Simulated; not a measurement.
**What other settings do to the phonons of Ti2CF2 monolayer**

Which inputs matter for the phonons of Ti2CF2 monolayer, and which break the run?

Main program and level: unnamed code; DFT PBE, scalar-relativistic, plane waves, PAW; PAW set soft_1.

## (1) Set-up

The cell holds 5 atoms: 1 C, 2 Ti and 2 F. Its edges and angles: a = 3.055 Å, b = 3.055 Å, c = 33.200 Å, α = 90.0°, β = 90.0°, γ = 120.0°. Vacuum lies along c.

## (2) Modes at Γ

The cell comes from relaxations at this level that are not shown. The zone centre comes first: it holds the modes that light can see, as far as symmetry allows. No field response is asked, since the mesh shows no gap.

File input.yaml:

```yaml
crystal:
  lattice:
    - [3.0549455657, 0.0, 0.0]
    - [-1.5274727829, 2.6456604671, 0.0]
    - [0.0, 0.0, 33.2]
  atoms:
    - { symbol: C, position: [0.0, 0.0, 0.3012048193] }
    - { symbol: Ti, position: [0.3333333333, 0.6666666667, 0.3354273938] }
    - { symbol: Ti, position: [0.6666666667, 0.3333333333, 0.2669822448] }
    - { symbol: F, position: [0.6666666667, 0.3333333333, 0.3731657127] }
    - { symbol: F, position: [0.3333333333, 0.6666666667, 0.2292439259] }
  periodic: [true, true, false]
kpoints:
  mp_grid: { grid: [18, 18, 1] }
hamiltonian:
  xc: pbe
  pseudopotentials: { kind: paw, paw: { folder: soft_1 } }
scf:
  occupations: { method: methfessel_paxton, width: 0.2 }
output:
  eigenvalues: true
phonons:
  method: dfpt
```

Started as:

```bash
$ dft run input.yaml --threads 4 --pin off --max-ram 16384MiB --backend cpu --events-out ev --progress --plain --runs-dir out
```

Numbers of over 12 decimals in the logs are rounded to 6 here.

Output:

```text
Warning: crystal.symmetry: narrowed to the stabiliser of the run's FFT grids — unitary ops 12 → 6. A phonons.method: dfpt run fills in the rows of the dynamical matrix that it does not solve by its symmetry operations, which is exact only for operations that map its FFT grids onto themselves: filled in by any other, the frequencies could depend on the order in which like atoms are typed, or, by more than the grids' own error, on where the crystal sits among the grids' points. Excluded: 6 operations. The run can therefore solve more perturbations, solve them on more k-points, or both, and cost more. [rest of the remark cut]
Engine: dft, aarch64-unknown-linux-gnu
Pseudopotentials: kind: paw
Pseudopotential: C, paw, valence charge 4, recommended cutoff 420 eV (normal), soft_1/C.paw
Pseudopotential: Ti, paw, valence charge 12, recommended cutoff 420 eV (normal), soft_1/Ti.paw
Pseudopotential: F, paw, valence charge 7, recommended cutoff 420 eV (normal), soft_1/F.paw
Functional definition: PBE
  parameter kappa = 0.804
  parameter beta = 0.066725
  exchange = pbe_x(kappa = kappa, mu = beta*pi^2/3)
  correlation = pbe_c(beta = beta)
Crystal: 5 atoms, lattice volume = 268.334 Å³
Basis set: ecut = 420 eV, 5235 PW (Γ), exchange–correlation on 48×48×450 points (8 copies of the dense FFT grid, shifted against one another)
Bands: 26, of which v1, the nominal top of the filled ones, is band 21 counted from 1 (20 counted from 0)
Symmetry: 12 space group operations
k-points: 91 of 324 (irreducible under 2 space group operations, time reversal used)
Non-local potential: C, projectors of the file, l = 0: 2, l = 1: 2, l = 2: 1
Non-local potential: Ti, projectors of the file, l = 0: 3, l = 1: 2, l = 2: 3, l = 3: 1
Non-local potential: F, projectors of the file, l = 0: 2, l = 1: 2, l = 2: 1
PAW form: soft (Blöchl's): semilocal exchange-correlation on the pseudo side does not see the compensation charge
PAW one-centre angular grid: C, 110 points (default); XC on 64 Gauss nodes
PAW one-centre angular grid: Ti, 590 points (default); XC on 64 Gauss nodes
PAW one-centre angular grid: F, 110 points (default); XC on 64 Gauss nodes
Initial density: superposition of atomic densities (neutral atoms: chi_scale 0, normalization atom)
Initial wavefunctions: pseudopotential atomic-orbital guess
Functional: x = pbe(κ = 0.804, μ = 0.219515), c = pbe(β = 0.066725)
SCF iter   1: F=—  HF=-6878.040468 eV  |F-HF|=—  |Δ(HF+E_count)|=         —  Δρ=7.30e-2  dr2=2.27e1  ethr=3.10e-3  ⟨swp⟩=9.7  Hψ=16007  notcnv=0
preconditioner: auto → LDOS  [metal: Δε(μ)=0.027 eV  Ē_g=8.847 eV  σ=0.200 eV  W_gap=0.11  n_scr=20 (ndim 8)  ℏωp=10.6 eV  f_vac=0.766  D(μ)=1.76/eV (n_scr^D=10)  β→1.0]
SCF iter   2: F=—  HF=-6878.761416 eV  |F-HF|=—  |Δ(HF+E_count)|=   7.21e-1  S|Δr|=    0.00e0  Δρ=9.76e-2  dr2=3.08e1  ethr=3.10e-3  ⟨swp⟩=6.3  Hψ=8061  notcnv=0  defer=35
SCF iter   3: F=—  HF=-6872.549419 eV  |F-HF|=—  |Δ(HF+E_count)|=    6.21e0  S|Δr|=    0.00e0  Δρ=1.59e-2  dr2=4.16e-1  ethr=3.10e-3  ⟨swp⟩=4.6  Hψ=7346  notcnv=0  defer=20
SCF iter   4: F=—  HF=-6872.496535 eV  |F-HF|=—  |Δ(HF+E_count)|=   5.29e-2  S|Δr|=    0.00e0  Δρ=4.76e-3  dr2=4.75e-2  ethr=9.91e-4  ⟨swp⟩=3.3  Hψ=5777  notcnv=0  defer=27
SCF iter   5: F=—  HF=-6872.482736 eV  |F-HF|=—  |Δ(HF+E_count)|=   1.38e-2  S|Δr|=    0.00e0  Δρ=1.79e-3  dr2=9.95e-3  ethr=1.13e-4  ⟨swp⟩=2.9  Hψ=5577  notcnv=0  defer=25
SCF iter   6: F=—  HF=-6872.480256 eV  |F-HF|=—  |Δ(HF+E_count)|=   2.48e-3  S|Δr|=    0.00e0  Δρ=3.13e-4  dr2=1.70e-4  ethr=2.37e-5  ⟨swp⟩=3.7  Hψ=5352  notcnv=0  defer=25
SCF iter   7: F=—  HF=-6872.480253 eV  |F-HF|=—  |Δ(HF+E_count)|=   3.12e-6  S|Δr|=    0.00e0  Δρ=6.54e-5  dr2=5.90e-6  ethr=4.05e-7  ⟨swp⟩=3.5  Hψ=5225  notcnv=0  defer=25
SCF iter   8: F=—  HF=-6872.480259 eV  |F-HF|=—  |Δ(HF+E_count)|=   6.40e-6  S|Δr|=    0.00e0  Δρ=1.83e-5  dr2=6.23e-7  ethr=1.40e-8  ⟨swp⟩=3.6  Hψ=5800  notcnv=0  defer=25
SCF iter   9: F=—  HF=-6872.480249 eV  |F-HF|=—  |Δ(HF+E_count)|=   1.03e-5  S|Δr|=    0.00e0  Δρ=8.22e-6  dr2=2.10e-7  ethr=1.48e-9  ⟨swp⟩=3.0  Hψ=4660  notcnv=0  defer=17
SCF iter  10: F=—  HF=-6872.480249 eV  |F-HF|=—  |Δ(HF+E_count)|=   1.25e-9  S|Δr|=    0.00e0  Δρ=2.43e-6  dr2=1.18e-8  ethr=5.00e-10  ⟨swp⟩=3.5  Hψ=4925  notcnv=0  defer=17
SCF iter  11: F=—  HF=-6872.480249 eV  |F-HF|=—  |Δ(HF+E_count)|=   2.16e-8  S|Δr|=    0.00e0  Δρ=4.08e-7  dr2=4.01e-10  ethr=2.82e-11  ⟨swp⟩=3.6  Hψ=5405  notcnv=0  defer=17
SCF iter  12: F=-6872.480249 eV  HF=-6872.480249 eV  |F-HF|=2.26e-10  |Δ(HF+E_count)|=   4.46e-9  S|Δr|=    0.00e0  Δρ=7.85e-8  dr2=6.49e-12  ethr=1.00e-12  ⟨swp⟩=14.1  Hψ=23785  notcnv=0
SCF 1 converged in 12 iterations: F = -6872.480249 eV  dr2 = 6.49e-12
  greatest PAW one-centre occupation: 0.999 electrons in one spin orbital (limit 2), on the Ti atom at site 2 (counted from 0), in its partial waves of l = 0
DFPT response loops at Γ: preconditioner auto → none (partly filled bands, converged f_vac=0.780); β = 0.50; Broyden in place of MSR1
SCF converged after 12 iterations
Stability not checked: this state was not tested for a lower state beside it, because cold or Methfessel-Paxton smearing, or corrected tetrahedra, fill the levels in a way that the test cannot read (fill_not_monotonic; see scf.lower_state_search)
Free energy (F): -6872.480249 eV
Harris-Foulkes:  -6872.480249 eV  (|F-HF|=2.26e-10)
Internal energy: -6872.480028 eV  (E = F + TS)
E sigma→0 (E₀):  -6872.480194 eV
Entropy (-TS):   -0.000221 eV (-0.044 meV/atom)
Fermi energy:    -4.816243 eV
--- Per-component energies (eV) ---
  E_band       = -1065.856497
  E_kinetic    = 1044.360655
  E_local      = -128568.742052  (includes V_loc(G=0)·N_el)
  E_nonlocal   = 317.886475
  E_hartree    = 63593.971973
  E_xc         = -435.561989
  E_vxc        = -549.459891  (∫ρ·V_xc dr)
  E_paw        = -2592.436625  (= ΣΔE_a)
  E_vpaw       = -497.846949  (= ΣTr[D̂ρ^β])
  E_aug_tail   = 0.001269  (compensation charges beyond the density's cutoff)
  E_ewald      = 59768.040266
  E_smearing   = -0.000221  (= −TS)
  E_closure    = -0.000000  (closes the sum)
  Σ components = -6872.480249   (vs F -6872.480249, Δ=0.00e0)
--- Band table (eV; the first three rows and the last of 91) ---
  k-point 0: bands = [... 17 lower, -8.6172, -7.4647, -7.4647, -4.8661, -4.8661, -4.5659, -3.2395, -3.2395, ... 1 higher]
  k-point 1: bands = [... 17 lower, -8.5943, -7.5797, -7.4895, -4.9171, -4.8109, -4.5376, -3.2737, -3.2354, ... 1 higher]
  k-point 2: bands = [... 17 lower, -8.5415, -7.8753, -7.5526, -5.0892, -4.6549, -4.4281, -3.3274, -3.2066, ... 1 higher]
  k-point 90: bands = [... 17 lower, -9.2913, -8.6945, -8.2878, -4.9651, -4.4221, -3.1447, -2.9089, -2.8396, ... 1 higher]
--- Phonons (Γ-DFPT): 10 representative perturbations + reference, on 91 of 324 k-points (Σ response iterations 53) ---
  ASR residual: 2.863e-5 → 0.000e0 eV/Å²; symmetrization residual: 1.061e-5 eV/Å²
  The last average, over the group as it would stand without the narrowing to the FFT grids, took up to 3.417e-6 eV/Å² of the zone centre's force constants
  ASR residual per site (eV/Å²): 2.40e-5 2.68e-5 1.73e-5 2.44e-5 2.86e-5
  Γ frequencies (cm⁻¹): 0.00 0.00 0.00 193.26 193.26 256.30 256.30 257.12 257.12 285.91 459.55 504.46 672.93 675.72 675.72
  non-analytic LO–TO correction: not included (Born effective charges unavailable; polar crystals: no LO–TO splitting at Γ)
```

It took 3.6 min on 4 threads of Arm Neoverse V2, shared host; peak memory 2.4 GiB.

The column dr2 measures how far the density is from self-consistency, as an energy; F and HF (Harris–Foulkes) agree once it is small.

This run has no spin polarisation, although Ti can carry a moment.

Numbers from this step:

```
gap on the k-mesh                                       : 0 eV
sum-rule residual before enforcement                    : 2.86e-5 eV/Å²
point group                                             : -3m
area per atom                                           : 1.616 Å²
highest optical mode at the zone centre (no LO-TO term) : 675.7 cm⁻¹
lowest optical zone-centre mode                         : 193.3 cm⁻¹
```

Patterns of degenerate modes are one choice out of their space. Modes at Γ, with each element's share of the kinetic energy:

```tsv
mode	frequency (cm⁻¹)	symmetry	C %	Ti %	F %
1	0.0	acoustic	8	66	26
2	0.0	acoustic	8	66	26
3	0.0	acoustic	8	66	26
4	193.3	Eg	0	36	64
5	193.3	Eg	0	36	64
6	256.3	Eg	0	64	36
7	256.3	Eg	0	64	36
8	257.1	Eu	2	24	74
9	257.1	Eu	2	24	74
10	285.9	A1g	0	43	57
11	459.6	A2u	5	22	74
12	504.5	A1g	0	57	43
13	672.9	A2u	87	13	0
14	675.7	Eu	90	10	0
15	675.7	Eu	90	10	0
```

Displacements in mode 5 (193.3 cm⁻¹), the largest set to 1:
```
C1   0.00  0.00  0.00
Ti2  0.47  0.04  0.00
Ti3 -0.47 -0.04  0.00
F4   1.00  0.08  0.00
F5  -1.00 -0.08  0.00
```

Displacements in mode 8 (257.1 cm⁻¹), the largest set to 1:
```
C1  -0.28  0.00  0.00
Ti2 -0.36  0.00  0.00
Ti3 -0.36  0.00  0.00
F4   1.00  0.00  0.00
F5   1.00  0.00  0.00
```

Before it was imposed, the acoustic sum rule was missed by 2.9e-5 eV/Å². Small misses are needed for a sound result but don't prove that mesh and cutoff are converged. The lowest optical mode is real, 193 cm⁻¹.

## (3) Response at finite wavevector

Stability and thermal properties need the whole zone. Linear response on a 4×4×1 q mesh gives force constants as far as a supercell of that size would.

Changes to input.yaml since step 2:

```diff
@@ -13,3 +13,3 @@
 kpoints:
-  mp_grid: { grid: [18, 18, 1] }
+  mp_grid: { grid: [20, 20, 1] }
 hamiltonian:
@@ -23 +23,10 @@
   method: dfpt
+  qmesh: [4, 4, 1]
+  temperatures: { t_max: 1000, t_step: 50 }
+  qpath:
+    path:
+      - [0.0, 0.0, 0.0]
+      - [0.5, 0.0, 0.0]
+      - [0.33333333, 0.33333333, 0.0]
+      - [0.0, 0.0, 0.0]
+    npoints: 10
```

Output:

```text
[...]
Crystal: 5 atoms, lattice volume = 268.334 Å³
Basis set: ecut = 420 eV, 5235 PW (Γ), exchange–correlation on 48×48×450 points (8 copies of the dense FFT grid, shifted against one another)
Bands: 26, of which v1, the nominal top of the filled ones, is band 21 counted from 1 (20 counted from 0)
Symmetry: 12 space group operations
k-points: 44 of 400 (irreducible under 6 space group operations, time reversal used)
[...]
SCF iter   1: F=—  HF=-6878.043676 eV  |F-HF|=—  |Δ(HF+E_count)|=         —  Δρ=7.31e-2  dr2=2.27e1  ethr=3.10e-3  ⟨swp⟩=9.5  Hψ=7659  notcnv=0
[...]
SCF iter   2: F=—  HF=-6886.934405 eV  |F-HF|=—  |Δ(HF+E_count)|=    8.89e0  S|Δr|=    0.00e0  Δρ=1.38e-1  dr2=6.87e1  ethr=3.10e-3  ⟨swp⟩=8.3  Hψ=11458  notcnv=0  recentre
automatic band count: the SCF goes on with 31 bands, as 26 were too few: they end inside the smearing window of the response
SCF iter   3: F=—  HF=-6872.695001 eV  |F-HF|=—  |Δ(HF+E_count)|=    1.42e1  S|Δr|=    0.00e0  Δρ=1.54e-2  dr2=8.92e-1  ethr=3.10e-3  ⟨swp⟩=4.8  Hψ=5267  notcnv=0  defer=85
[...]
SCF iter  12: F=-6872.479005 eV  HF=-6872.479005 eV  |F-HF|=7.19e-11  |Δ(HF+E_count)|=   6.62e-9  S|Δr|=    0.00e0  Δρ=5.29e-8  dr2=5.22e-12  ethr=1.00e-12  ⟨swp⟩=27.1  Hψ=14693  notcnv=0
SCF 1 converged in 12 iterations: F = -6872.479005 eV  dr2 = 5.22e-12
[...]
phonons: the bands overlap, so this run is a metal and interpolates without the dipole-dipole term. If the crystal is really an insulator or semiconductor, its LO-TO splitting is missing
NSCF: frozen V_eff on 44 k-points
WARN: eigensolver did not converge (k=39): 1 band(s) unlocked after 3 eigensolves, warm-restarted (20 sweeps on the last) at ethr=1.20e-12 eV (storage-precision floor; scheduled 1.00e-12 eV) (lowest unlocked band 30, counted from 0; max residual 6.10e-6 eV among the unlocked bands, 6.10e-6 eV over every band; other slots of this pass that fall short are told together in one closing line; warning suppressed until the next SCF loop or pass starts)
WARN: eigensolver did not converge in 2 slots of this pass, the one above among them; of largest residual over every band (k=43): 1 band(s) unlocked (lowest unlocked band 30, counted from 0; max residual 6.48e-5 eV among the unlocked bands, 6.48e-5 eV over every band); of lowest unlocked band (k=39): band 30
[...]
DFPT response loops at q = (0, 0, 0) (fractional): preconditioner auto → none (partly filled bands, converged f_vac=0.780); β = 0.50; Broyden in place of MSR1
[...]
SCF converged after 12 iterations
[...]
Free energy (F): -6872.479005 eV
[...]
Internal energy: -6872.475492 eV  (E = F + TS)
E sigma→0 (E₀):  -6872.478127 eV
Entropy (-TS):   -0.003513 eV (-0.703 meV/atom)
Fermi energy:    -4.806745 eV
[...]
--- Band table (eV; the first three rows and the last of 44) ---
  k-point 0: bands = [... 17 lower, -8.6168, -7.4641, -7.4641, -4.8641, -4.8641, -4.5640, -3.2373, -3.2373, ... 6 higher]
  k-point 1: bands = [... 17 lower, -8.5980, -7.5579, -7.4843, -4.9048, -4.8193, -4.5419, -3.2660, -3.2344, ... 6 higher]
  k-point 2: bands = [... 17 lower, -8.5526, -7.8059, -7.5374, -5.0439, -4.6913, -4.4547, -3.3165, -3.2129, ... 6 higher]
  k-point 43: bands = [... 17 lower, -9.2680, -9.1164, -8.2389, -4.4795, -3.9331, -3.6784, -2.8974, -2.7860, ... 6 higher]
  ° read free of the cell's end (the report's vacuum.weakly_bound_levels)
--- Phonons (Γ-DFPT): 10 representative perturbations + reference (Σ response iterations 60) ---
  ASR residual: 4.808e-5 → 0.000e0 eV/Å²; symmetrization residual: 3.308e-6 eV/Å²
[...]
ASR residual per site (eV/Å²): 4.81e-5 1.64e-5 2.23e-5 2.36e-5 3.20e-5
[...]
--- Phonons (arbitrary-q DFPT): 4 irreducible q on the 4×4×1 mesh ---
  q = [0.0000, 0.0000, 0.0000] (star 1, of the zone-centre solve; hermiticity 2.64e-7, symmetrization 4.28e-11, taken by the last average 1.64e-7): -0.00 0.00 0.00 193.05 193.05 253.23 253.23 257.49 257.49 285.63 459.39 506.41 673.68 675.74 675.74
  q = [0.0000, 0.2500, 0.0000] (star 6, 15 solved perturbations on 210 of 400 k-point pairs; hermiticity 4.26e-7, symmetrization 1.39e-10, taken by the last average 2.39e-7): 113.16 140.53 207.87 215.31 244.03 245.76 248.67 265.95 293.19 323.20 420.84 430.59 651.30 675.58 676.53
[...]
q = [0.2500, 0.2500, 0.0000] (star 6, 10 solved perturbations in 3050 linear systems a pass and spin channel, the states on 400 of 400 k-point pairs; hermiticity 4.05e-7, symmetrization 5.20e-11, taken by the last average 1.83e-7): 204.01 231.50 233.56 238.07 244.46 252.70 264.21 274.05 290.88 316.67 371.81 387.79 634.93 662.71 666.74
  sum rule: each row above includes the acoustic sum rule's correction from the zone centre's row sums; it moved no ω² by more than (1.04 cm⁻¹)²
  mesh force constants: q→R imaginary residual 3.31e-18; ASR residual 4.808e-5 → 0.000e0 eV/Å²; symmetrization residual 1.776e-14 eV/Å²
  interpolated dispersion: 31 rows × 15 modes
  density of states and harmonic sums: on the 24×24×1 q-mesh, interpolated from the force constants of a 4×4×1 supercell (no non-analytic term)
  largest difference from the sums on the solved wave vectors: F 4.54e-2 eV, S 6.02e-5 and C_V 1.48e-5 eV/K
  zero-point energy: 0.322037 eV/cell   skipped modes (ω ≤ 0): 4, of them read as no rigid motion or as one in doubt: 1 (1.042e-2 modes/cell left out, lowest -3.39 cm⁻¹)   left out of the sums: 1.04e-3 of the cell's modes: C_V's classical limit lies that fraction below 3 k_B per atom; for a crystal, a wire or a layer, F and S can be off by more, and a phonons.interpolated_qmesh denser along its periods is the remedy for the sampling
```

The job ended after 31 min (4 threads; peak memory 5.9 GiB).

Numbers from this step:

```
sum-rule residual before enforcement                       : 4.81e-5 eV/Å²
lowest frequency on the path                               : 0 cm⁻¹
highest frequency on the path or at a solved wavevector    : 678.3 cm⁻¹
mean frequency                                             : 346.7 cm⁻¹
lowest optical zone-centre mode                            : 193.1 cm⁻¹
lowest mode on the q mesh (acoustic modes at Γ apart)      : 113.2 cm⁻¹
zero-point energy per atom                                 : 64.41 meV
heat capacity at 300 K                                     : 19.56 J/(mol atoms K)
vibrational entropy at 300 K                               : 18.37 J/(mol atoms K)
edges of the widest gap between branches, on path and mesh : 506.4, 632.1 cm⁻¹
```

Frequencies (cm⁻¹) solved at each irreducible wavevector; negative means imaginary. Frequencies by wavevector, by row:

```tsv
q in reciprocal lattice units	star	mode 1	mode 2	mode 3	mode 4	mode 13	mode 14	mode 15
0 0 0	1	0	0	0	193.1	673.7	675.7	675.7
0 0.25 0	6	113.2	140.5	207.9	215.3	651.3	675.6	676.5
0 -0.5 0	3	213.8	221.2	227.6	229.1	634.7	670.4	671.8
0.25 0.25 0	6	204	231.5	233.6	238.1	634.9	662.7	666.7
```

Symmetry leaves 4 wavevectors to solve. The lowest mode among them, the acoustic zeros apart, lies at q = (0, 0.25, 0) and is real, 113 cm⁻¹.

[end of part 1 of 2]

[Logs are printed without paths, hosts, clocks, repeated set-up lines and the standing remarks that a program may print on its own settings, such as how far it seeks lower states.]

[Hosts, paths, dates, database ids (printed as entryN), source tags and the programs' standing remarks are cut or masked in the printed files.]
